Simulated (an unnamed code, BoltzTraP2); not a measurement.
## ScRhN2 (invented, alpha-NaFeO2 type): deformation potentials from strained cells

Aim: how do the band edges of ScRhN2 (invented, alpha-NaFeO2 type) move and split under small strains? The cell was relaxed beforehand at this level; its volume lies 1.6 % under that of the starting entry.

Main program and level: unnamed code; DFT PBEsol, scalar-relativistic, plane waves, PAW.

## Step 1: The starting structure

Symmetry: R-3m, No. 166, trigonal system. The conventional cell has a = 3.188 Å, b = 3.188 Å, c = 13.664 Å, α = 90.00°, β = 90.00°, γ = 120.00°. Nearest to Sc lie 6 N at 2.21 Å. Nearest to Rh lie 6 N at 2.12 Å. N has 3 Rh at 2.12 Å and 3 Sc at 2.21 Å nearest. Farther neighbours and most contacts between anions are not listed.

As a file:

```cif
data_structure
_symmetry_space_group_name_H-M 'R-3m:H'
_symmetry_Int_Tables_number 166
_cell_length_a 3.1875
_cell_length_b 3.1875
_cell_length_c 13.6645
_cell_angle_alpha 90.000
_cell_angle_beta 90.000
_cell_angle_gamma 120.000
_cell_volume 120.24
loop_
_atom_site_label
_atom_site_type_symbol
_atom_site_symmetry_multiplicity
_atom_site_Wyckoff_symbol
_atom_site_fract_x
_atom_site_fract_y
_atom_site_fract_z
_atom_site_occupancy
Sc1 Sc 3 a 0.00000 0.00000 0.00000 1
Rh1 Rh 3 b 0.66667 0.33333 0.83333 1
N1 N 6 c 0.33333 0.66667 0.91031 1
```

## Step 2: Tight relaxation

The runs that follow take small differences, which need a base closer to rest than an ordinary relaxation gives.

input.yaml reads:

```yaml
crystal:
  lattice:
    - [1.5937746849, 0.9201662433, 4.5548259308]
    - [-1.5937746849, 0.9201662433, 4.5548259308]
    - [0.0, -1.8403324867, 4.5548259308]
  atoms:
    - { symbol: Sc, position: [1.0, 0.0, 0.0] }
    - { symbol: Rh, position: [0.5, 0.5, 0.5] }
    - { symbol: "N", position: [0.2436459777, 0.2436459777, 0.2436459777] }
    - { symbol: "N", position: [0.7563540223, 0.7563540223, 0.7563540223] }
kpoints:
  mp_grid: { grid: [15, 15, 15] }
hamiltonian:
  xc: pbesol
scf:
  occupations: { method: fixed }
output:
  forces: true
  stress: true
  eigenvalues: true
relax:
  adjacent_minimum: "off"
  f_tol: 0.001
  max_steps: 60
  cell: { stress_tol: 0.01 }
```

Started as:

```
dft run input.yaml --threads 2 --pin off --max-ram 5120MiB --backend cpu --events-out ev --progress --plain --runs-dir out
```

Numbers of over 12 decimals in the logs are rounded to 6 here.

The program printed:

```text
[...]
cell:  # Å, volume = 40.0796 Å³
    - [1.593846, 0.920207, 4.554496]
    - [-1.593846, 0.920207, 4.554496]
    - [0, -1.840415, 4.554496]
  atoms:
    - { symbol: Sc, position: [1.0, 0.0, -5.551115123125783e-17] }
    - { symbol: Rh, position: [0.5, 0.5, 0.500000] }
    - { symbol: N, position: [0.243639, 0.243639, 0.243639] }
    - { symbol: N, position: [0.756361, 0.756361, 0.756361] }
[key lines of the parts left out:]
SCF converged after 6 iterations
Free energy (F): -9210.615840 eV
Fermi energy:    17.228601 eV
P = ⅓ Tr σ = -0.0009 GPa (-0.009 kbar)
```

Run time: 11 s. Hardware: 2 threads of AMD EPYC 9R45, shared host; peak memory 0.61 GiB.

Little changed from the start: no atom moved by 0.005 Å and no cell edge by 0.1 %.

This step gave:

```
free energy                         : -9210.6158 eV
pressure                            : -9.00e-4 GPa
energy per atom                     : -2302.6540 eV
volume per atom                     : 10.02 Å³
VBM k                               : 0.2667, 0.2667, 0.4667
CBM k                               : 0, 0, 0
gap on the ground-state mesh        : 0.5400 eV
direct gap on the ground-state mesh : 0.7405 eV
```

## Step 3: Curvature at the band edges

The curvature is taken from levels at small steps around each extremum, in 13 directions and at two step lengths.

input.yaml reads:

```yaml
crystal:
  lattice:
    - [1.5938457753, 0.9202072874, 4.5544962148]
    - [-1.5938457753, 0.9202072874, 4.5544962148]
    - [0.0, -1.8404145748, 4.5544962147]
  atoms:
    - { symbol: Sc, position: [1.0, 0.0, 0.0] }
    - { symbol: Rh, position: [0.5, 0.5, 0.5] }
    - { symbol: "N", position: [0.2436385682, 0.2436385682, 0.2436385682] }
    - { symbol: "N", position: [0.7563614318, 0.7563614318, 0.7563614318] }
kpoints:
  mp_grid: { grid: [15, 15, 15] }
hamiltonian:
  xc: pbesol
scf:
  occupations: { method: gaussian, width: 0.01 }
  n_extra_bands: 10
output:
  eigenvalues: true
  eigenstates:
    kpoints:
      - [0.0, 0.0, 0.0]
      - [0.002029347, -0.002029347, 0.0]
      - [0.001171644, 0.001171644, -0.002343289]
      - [0.005798965, 0.005798965, 0.005798965]
      - [0.002263443, -0.000606488, -0.001656955]
      - [0.000606488, -0.002263443, 0.001656955]
      - [0.005535453, 0.002665522, 0.004100487]
      - [-0.002665522, -0.005535453, -0.004100487]
      [... 257 more points cut here ...]
checkpoint:
  read: start.run
  write: ck
  compress: false
  write_wavefunctions: false
  write_every: 100000
```

The program printed:

```text
Warning: checkpoint.read: basis.xc_grid differs: saved 2, current 1 (points along each axis for each point of the dense box; where the key is left out runs that use forces, runs that use the stress, dielectric runs by a finite field, finite-displacement phonons, runs of phonons.displacement_patterns under a GGA or a meta-GGA, phonons by method: dfpt, dielectric runs by the response, runs on support functions, runs on [...]
[...]
--- Band table (eV; the first three rows and the last of 344) ---
  k-point 0: bands = [... 15 lower, 15.6868, 15.6868, 16.2377, 16.4542, 17.7686, 17.7686, 20.4942, 20.4942, ... 6 higher]
  k-point 1: bands = [... 15 lower, 15.3874, 15.8324, 16.1190, 16.4658, 17.8345, 18.2430, 20.3606, 20.4952, ... 6 higher]
  k-point 2: bands = [... 15 lower, 14.8350, 15.8928, 16.0789, 16.7286, 18.0374, 18.8100, 20.1898, 20.5230, ... 6 higher]
  k-point 343: bands = [... 15 lower, 13.7469, 14.7537, 14.8804, 16.5803, 19.2580, 19.5389, 19.5638, 20.2751, ... 6 higher]
[key lines of the parts left out:]
SCF converged after 6 iterations
Free energy (F): -9210.615837 eV
Fermi energy:    17.498717 eV
```

It took 4.8 s on 2 threads; peak memory 0.63 GiB; 9.3 s of CPU time.

Numbers from this step:

| Item | Value |
| --- | --- |
| gap | 0.4979 eV |
| least direct gap at the extrema | 0.7341 eV |

Principal masses from central differences at 0.008 and 0.03 1/Å; none where several bands meet, where no mass tensor could be fitted or where the gap at the point is too small for a parabola; further search points (duplicates, points on the flank of a listed extremum, points without a mass tensor) are left out. Band extrema:

```tsv
band	point	k1	k2	k3	valleys in the zone	degeneracy	E - E_VBM (eV)	direct gap there (eV)	m1 (m_e)	m2 (m_e)	m3 (m_e)	DOS mass of one valley (m_e)	conductivity mass (m_e)	non-parabolicity (1/eV)
conduction	Γ	0	0	0	1	2	0.4979	1.314	-	-	-	-	-	-
conduction	(0.07,0.07,0.19)	0.0668	0.0668	0.1895	6	1	0.5715	1.002	0.146	0.168	24.1	0.839	0.234	-
valence	(0.26,0.26,0.49)	0.2634	0.2634	0.4946	6	1	0	0.7341	0.254	0.404	1.17	0.493	0.413	-
valence	Γ-S_0 0.66	0	0.2276	-0.2276	6	1	-0.274	1.849	0.347	1.31	3.22	1.14	0.759	-
```

The refined gap is 0.498 eV, 42 meV under the value on the ground-state mesh, which misses an extremum.

## Step 4: Strained cell: uniform, +0.5 %

Uniform scaling of the cell gives the volume potentials and the stiffness against it.

The cell differs from the one that the last finished run ended in (a 4.912 → 4.937 Å, b 4.912 → 4.937 Å, c 4.912 → 4.937 Å).

input.yaml reads:

```yaml
crystal:
  lattice:
    - [1.6018150042, 0.9248083238, 4.5772686958]
    - [-1.6018150042, 0.9248083238, 4.5772686958]
    - [0.0, -1.8496166477, 4.5772686958]
  atoms:
    - { symbol: Sc, position: [1.0, 0.0, 0.0] }
    - { symbol: Rh, position: [0.5, 0.5, 0.5] }
    - { symbol: "N", position: [0.2436385682, 0.2436385682, 0.2436385682] }
    - { symbol: "N", position: [0.7563614318, 0.7563614318, 0.7563614318] }
kpoints:
  mp_grid: { grid: [12, 12, 12] }
hamiltonian:
  xc: pbesol
scf:
  occupations: { method: gaussian, width: 0.01 }
  n_extra_bands: 8
output:
  forces: true
  stress: true
  eigenvalues: true
  eigenstates:
    kpoints:
      - [0.0, 0.0, 0.0]
      - [-0.013977209, -0.013977209, -0.024474769]
      - [-0.013977209, -0.024474769, -0.013977209]
      - [-0.024474769, -0.013977209, -0.013977209]
      - [-0.066826624, -0.066826624, -0.189539766]
      - [-0.066826624, -0.189539766, -0.066826624]
      - [-0.189539766, -0.066826624, -0.066826624]
      - [-0.263367529, -0.263367529, -0.494647274]
      - [-0.263367529, -0.494647274, -0.263367529]
      - [-0.494647274, -0.263367529, -0.263367529]
  write_potential: true
  volumetric_format: npy
relax:
  adjacent_minimum: "off"
  f_tol: 0.002
  max_steps: 30
```

The program printed:

```text
[...]
--- Relaxed structure (3 steps of the walk, 3 accepted, 0 SCFs on fresh bases) ---
  F+E_penalty+E_count = -9210.60812362 eV   max|allowed force component| = 2.307e-6 eV/Å
  atoms:
    - { symbol: Sc, position: [1.000000, 0.0, 0.0] }
    - { symbol: Rh, position: [0.5, 0.5, 0.500000] }
    - { symbol: N, position: [0.243535, 0.243535, 0.243535] }
    - { symbol: N, position: [0.756465, 0.756465, 0.756465] }
[key lines of the parts left out:]
SCF converged after 6 iterations
Free energy (F): -9210.608124 eV
Fermi energy:    17.193084 eV
P = ⅓ Tr σ = -3.9752 GPa (-39.752 kbar)
```

Run time: 6.2 s. Hardware: 2 threads; peak memory 0.55 GiB; 12 s of CPU time.

Hardly anything moved in the relaxation; the energy changed by under 0.2 meV an atom.

From the run's Fermi level; bands 1 to 19 are filled. Levels at the listed points:

```tsv
k1	k2	k3	band 17 (eV)	band 18 (eV)	band 19 (eV)	band 20 (eV)	band 21 (eV)	band 22 (eV)
0	0	0	-1.794	-1.256	-1.035	0.2579	0.2579	2.935
-0.014	-0.014	-0.0245	-1.791	-1.263	-1.04	0.261	0.2918	2.931
-0.014	-0.0245	-0.014	-1.791	-1.263	-1.04	0.261	0.2918	2.931
-0.0245	-0.014	-0.014	-1.791	-1.263	-1.04	0.261	0.2918	2.931
-0.0668	-0.0668	-0.1895	-1.646	-1.352	-0.6617	0.3291	1.239	2.759
-0.0668	-0.1895	-0.0668	-1.646	-1.352	-0.6617	0.3291	1.239	2.759
-0.1895	-0.0668	-0.0668	-1.646	-1.352	-0.6617	0.3291	1.239	2.759
-0.2634	-0.2634	-0.4946	-2.22	-1.298	-0.2433	0.4866	0.8934	2.855
-0.2634	-0.4946	-0.2634	-2.22	-1.298	-0.2433	0.4866	0.8934	2.855
-0.4946	-0.2634	-0.2634	-2.22	-1.298	-0.2433	0.4866	0.8934	2.855
```

The pressure is -3.98 GPa.

## Step 5: Strained cell: uniform, -0.5 %

The opposite sign, so that central differences cancel the even orders.

The cell differs from the one that the last finished run ended in (a 4.937 → 4.888 Å, b 4.937 → 4.888 Å, c 4.937 → 4.888 Å).

Changes to input.yaml since step 4:

```diff
@@ -2,5 +2,5 @@
   lattice:
-    - [1.6018150042, 0.9248083238, 4.5772686958]
-    - [-1.6018150042, 0.9248083238, 4.5772686958]
-    - [0.0, -1.8496166477, 4.5772686958]
+    - [1.5858765464, 0.915606251, 4.5317237337]
+    - [-1.5858765464, 0.915606251, 4.5317237337]
+    - [0.0, -1.831212502, 4.5317237337]
   atoms:
```

The program printed:

```text
[...]
Crystal: 4 atoms, lattice volume = 39.481 Å³
Basis set: ecut = 420 eV, 783 PW (Γ), FFT grids on a1−a2, a2, −a2+a3, exchange–correlation on 48×72×48 points (8 copies of the dense FFT grid, shifted against one another)
Bands: 27, of which v1, the nominal top of the filled ones, is band 19 counted from 1 (18 counted from 0)
Symmetry: 12 space group operations
[...]
--- Relaxed structure (3 steps of the walk, 3 accepted, 0 SCFs on fresh bases) ---
  F+E_penalty+E_count = -9210.60785887 eV   max|allowed force component| = 3.958e-6 eV/Å
  atoms:
    - { symbol: Sc, position: [1.0, 0.0, 5.551115123125783e-17] }
    - { symbol: Rh, position: [0.5, 0.5, 0.5] }
    - { symbol: N, position: [0.243740, 0.243740, 0.243740] }
    - { symbol: N, position: [0.756260, 0.756260, 0.756260] }
[key lines of the parts left out:]
SCF converged after 6 iterations
Free energy (F): -9210.607859 eV
Fermi energy:    17.838383 eV
P = ⅓ Tr σ = 4.2727 GPa (42.727 kbar)
```

The job ended after 5.8 s (2 threads; peak memory 0.54 GiB).

Hardly anything moved in the relaxation; the energy changed by under 0.2 meV an atom.

From the run's Fermi level; bands 1 to 19 are filled. Levels at the listed points:

```tsv
k1	k2	k3	band 17 (eV)	band 18 (eV)	band 19 (eV)	band 20 (eV)	band 21 (eV)	band 22 (eV)
0	0	0	-1.858	-1.294	-1.082	0.2532	0.2532	3.028
-0.014	-0.014	-0.0245	-1.855	-1.302	-1.086	0.2564	0.2888	3.023
-0.014	-0.0245	-0.014	-1.855	-1.302	-1.086	0.2564	0.2888	3.023
-0.0245	-0.014	-0.014	-1.855	-1.302	-1.086	0.2564	0.2888	3.023
-0.0668	-0.0668	-0.1895	-1.706	-1.398	-0.6822	0.3295	1.298	2.838
-0.0668	-0.1895	-0.0668	-1.706	-1.398	-0.6822	0.3295	1.298	2.838
-0.1895	-0.0668	-0.0668	-1.706	-1.398	-0.6822	0.3295	1.298	2.838
-0.2634	-0.2634	-0.4946	-2.298	-1.339	-0.2401	0.4974	0.9766	2.934
-0.2634	-0.4946	-0.2634	-2.298	-1.339	-0.2401	0.4974	0.9766	2.934
-0.4946	-0.2634	-0.2634	-2.298	-1.339	-0.2401	0.4974	0.9766	2.934
```

The pressure is 4.27 GPa.

## Step 6: Strained cell: along x, +0.5 %

A stretch along x gives the potentials and stresses for that axis.

Changes to input.yaml since step 5:

```diff
@@ -2,5 +2,5 @@
   lattice:
-    - [1.5858765464, 0.915606251, 4.5317237337]
-    - [-1.5858765464, 0.915606251, 4.5317237337]
-    - [0.0, -1.831212502, 4.5317237337]
+    - [1.6018150042, 0.9202072874, 4.5544962148]
+    - [-1.6018150042, 0.9202072874, 4.5544962148]
+    - [0.0, -1.8404145748, 4.5544962147]
   atoms:
```

The program printed:

```text
[...]
Crystal: 4 atoms, lattice volume = 40.280 Å³
Basis set: ecut = 420 eV, 811 PW (Γ), FFT grids on a1−a2, a2, −a2+a3, exchange–correlation on 48×72×48 points (8 copies of the dense FFT grid, shifted against one another)
Bands: 27, of which v1, the nominal top of the filled ones, is band 19 counted from 1 (18 counted from 0)
Symmetry: 4 space group operations
[...]
--- Relaxed structure (3 steps of the walk, 3 accepted, 0 SCFs on fresh bases) ---
  F+E_penalty+E_count = -9210.61410702 eV   max|allowed force component| = 1.219e-4 eV/Å
  atoms:
    - { symbol: Sc, position: [1.0, 0.0, 0.0] }
    - { symbol: Rh, position: [0.5, 0.5, 0.5] }
    - { symbol: N, position: [0.243389, 0.243389, 0.243945] }
    - { symbol: N, position: [0.756611, 0.756611, 0.756055] }
[key lines of the parts left out:]
SCF converged after 6 iterations
Free energy (F): -9210.614107 eV
Fermi energy:    17.404168 eV
P = ⅓ Tr σ = -1.4304 GPa (-14.304 kbar)
```

Wall time 14 s (2 threads); peak memory 0.75 GiB; 28 s of CPU time.

No atom moved by 0.005 Å in the relaxation.

From the run's Fermi level; bands 1 to 19 are filled. Levels at the listed points:

```tsv
k1	k2	k3	band 17 (eV)	band 18 (eV)	band 19 (eV)	band 20 (eV)	band 21 (eV)	band 22 (eV)
0	0	0	-1.803	-1.257	-1.041	0.2522	0.2711	2.963
-0.014	-0.014	-0.0245	-1.824	-1.265	-1.045	0.2555	0.3052	2.959
-0.014	-0.0245	-0.014	-1.803	-1.263	-1.047	0.2667	0.2943	2.959
-0.0245	-0.014	-0.014	-1.803	-1.263	-1.047	0.2667	0.2943	2.959
-0.0668	-0.0668	-0.1895	-1.658	-1.375	-0.6495	0.3268	1.271	2.783
-0.0668	-0.1895	-0.0668	-1.649	-1.366	-0.6727	0.3365	1.256	2.79
-0.1895	-0.0668	-0.0668	-1.649	-1.366	-0.6727	0.3365	1.256	2.79
-0.2634	-0.2634	-0.4946	-2.232	-1.32	-0.2379	0.4902	0.9386	2.891
-0.2634	-0.4946	-0.2634	-2.231	-1.315	-0.2522	0.4919	0.9104	2.878
-0.4946	-0.2634	-0.2634	-2.231	-1.315	-0.2522	0.4919	0.9104	2.878
```

## Step 7: Strained cell: along x, -0.5 %

The opposite sign, so that central differences cancel the even orders.

Changes to input.yaml since step 6:

```diff
@@ -2,4 +2,4 @@
   lattice:
-    - [1.6018150042, 0.9202072874, 4.5544962148]
-    - [-1.6018150042, 0.9202072874, 4.5544962148]
+    - [1.5858765464, 0.9202072874, 4.5544962148]
+    - [-1.5858765464, 0.9202072874, 4.5544962148]
     - [0.0, -1.8404145748, 4.5544962147]
```

The program printed:

```text
[...]
Crystal: 4 atoms, lattice volume = 39.879 Å³
Basis set: ecut = 420 eV, 791 PW (Γ), FFT grids on a1−a2, a2, −a2+a3, exchange–correlation on 48×72×48 points (8 copies of the dense FFT grid, shifted against one another)
Bands: 27, of which v1, the nominal top of the filled ones, is band 19 counted from 1 (18 counted from 0)
Symmetry: 4 space group operations
[...]
--- Relaxed structure (3 steps of the walk, 3 accepted, 0 SCFs on fresh bases) ---
  F+E_penalty+E_count = -9210.61409387 eV   max|allowed force component| = 5.838e-5 eV/Å
  atoms:
    - { symbol: Sc, position: [1.0, -5.551115123125783e-17, 0.0] }
    - { symbol: Rh, position: [0.5, 0.5, 0.5] }
    - { symbol: N, position: [0.243888, 0.243888, 0.243316] }
    - { symbol: N, position: [0.756112, 0.756112, 0.756684] }
[key lines of the parts left out:]
SCF converged after 6 iterations
Free energy (F): -9210.614094 eV
Fermi energy:    17.620441 eV
P = ⅓ Tr σ = 1.4821 GPa (14.821 kbar)
```

Wall time 14 s (2 threads); peak memory 0.74 GiB; 27 s of CPU time.

No atom moved by 0.005 Å in the relaxation.

From the run's Fermi level; bands 1 to 19 are filled. Levels at the listed points:

```tsv
k1	k2	k3	band 17 (eV)	band 18 (eV)	band 19 (eV)	band 20 (eV)	band 21 (eV)	band 22 (eV)
0	0	0	-1.822	-1.292	-1.073	0.2422	0.2616	2.982
-0.014	-0.014	-0.0245	-1.819	-1.298	-1.08	0.2647	0.2774	2.978
-0.014	-0.0245	-0.014	-1.832	-1.3	-1.077	0.2486	0.2934	2.978
-0.0245	-0.014	-0.014	-1.832	-1.3	-1.077	0.2486	0.2934	2.978
-0.0668	-0.0668	-0.1895	-1.692	-1.372	-0.6925	0.3344	1.267	2.815
-0.0668	-0.1895	-0.0668	-1.701	-1.381	-0.6694	0.3239	1.282	2.808
-0.1895	-0.0668	-0.0668	-1.701	-1.381	-0.6694	0.3239	1.282	2.808
-0.2634	-0.2634	-0.4946	-2.284	-1.314	-0.2441	0.4962	0.9321	2.9
-0.2634	-0.4946	-0.2634	-2.285	-1.319	-0.2295	0.4933	0.9618	2.913
-0.4946	-0.2634	-0.2634	-2.285	-1.319	-0.2295	0.4933	0.9618	2.913
```

## Step 8: Strained cell: along z, +0.5 %

A stretch along z gives the potentials and stresses for that axis.

Changes to input.yaml since step 7:

```diff
@@ -2,5 +2,5 @@
   lattice:
-    - [1.5858765464, 0.9202072874, 4.5544962148]
-    - [-1.5858765464, 0.9202072874, 4.5544962148]
-    - [0.0, -1.8404145748, 4.5544962147]
+    - [1.5938457753, 0.9202072874, 4.5772686958]
+    - [-1.5938457753, 0.9202072874, 4.5772686958]
+    - [0.0, -1.8404145748, 4.5772686958]
   atoms:
```

The program printed:

```text
[...]
Crystal: 4 atoms, lattice volume = 40.280 Å³
Basis set: ecut = 420 eV, 795 PW (Γ), FFT grids on a1−a2, a2, −a2+a3, exchange–correlation on 48×72×48 points (8 copies of the dense FFT grid, shifted against one another)
Bands: 27, of which v1, the nominal top of the filled ones, is band 19 counted from 1 (18 counted from 0)
Symmetry: 12 space group operations
[...]
--- Relaxed structure (2 steps of the walk, 2 accepted, 0 SCFs on fresh bases) ---
  F+E_penalty+E_count = -9210.61453640 eV   max|allowed force component| = 8.315e-4 eV/Å
  atoms:
    - { symbol: Sc, position: [1.0, -5.551115123125783e-17, 0.0] }
    - { symbol: Rh, position: [0.500000, 0.500000, 0.500000] }
    - { symbol: N, position: [0.243652, 0.243652, 0.243652] }
    - { symbol: N, position: [0.756348, 0.756348, 0.756348] }
[key lines of the parts left out:]
SCF converged after 7 iterations
Free energy (F): -9210.614536 eV
Fermi energy:    17.409616 eV
P = ⅓ Tr σ = -1.1914 GPa (-11.914 kbar)
```

Run time: 4.2 s. Hardware: 2 threads; peak memory 0.54 GiB.

From the run's Fermi level; bands 1 to 19 are filled. Levels at the listed points:

```tsv
k1	k2	k3	band 17 (eV)	band 18 (eV)	band 19 (eV)	band 20 (eV)	band 21 (eV)	band 22 (eV)
0	0	0	-1.816	-1.293	-1.07	0.2463	0.2463	2.952
-0.014	-0.014	-0.0245	-1.812	-1.3	-1.075	0.2494	0.2807	2.948
-0.014	-0.0245	-0.014	-1.812	-1.3	-1.075	0.2494	0.2807	2.948
-0.0245	-0.014	-0.014	-1.812	-1.3	-1.075	0.2494	0.2807	2.948
-0.0668	-0.0668	-0.1895	-1.694	-1.363	-0.6763	0.3212	1.252	2.779
-0.0668	-0.1895	-0.0668	-1.694	-1.363	-0.6763	0.3212	1.252	2.779
-0.1895	-0.0668	-0.0668	-1.694	-1.363	-0.6763	0.3212	1.252	2.779
-0.2634	-0.2634	-0.4946	-2.276	-1.301	-0.2331	0.4873	0.9224	2.877
-0.2634	-0.4946	-0.2634	-2.276	-1.301	-0.2331	0.4873	0.9224	2.877
-0.4946	-0.2634	-0.2634	-2.276	-1.301	-0.2331	0.4873	0.9224	2.877
```

(Part 1 of 2 ends here.)

[Launcher and loader lines and one remark on files are left out of these logs.]

[Logs are printed without paths, hosts, clocks, repeated set-up lines and the standing remarks that a program may print on its own settings, such as how far it seeks lower states.]

[Hosts, paths, dates, database ids (printed as entryN), source tags and the programs' standing remarks are cut or masked in the printed files.]
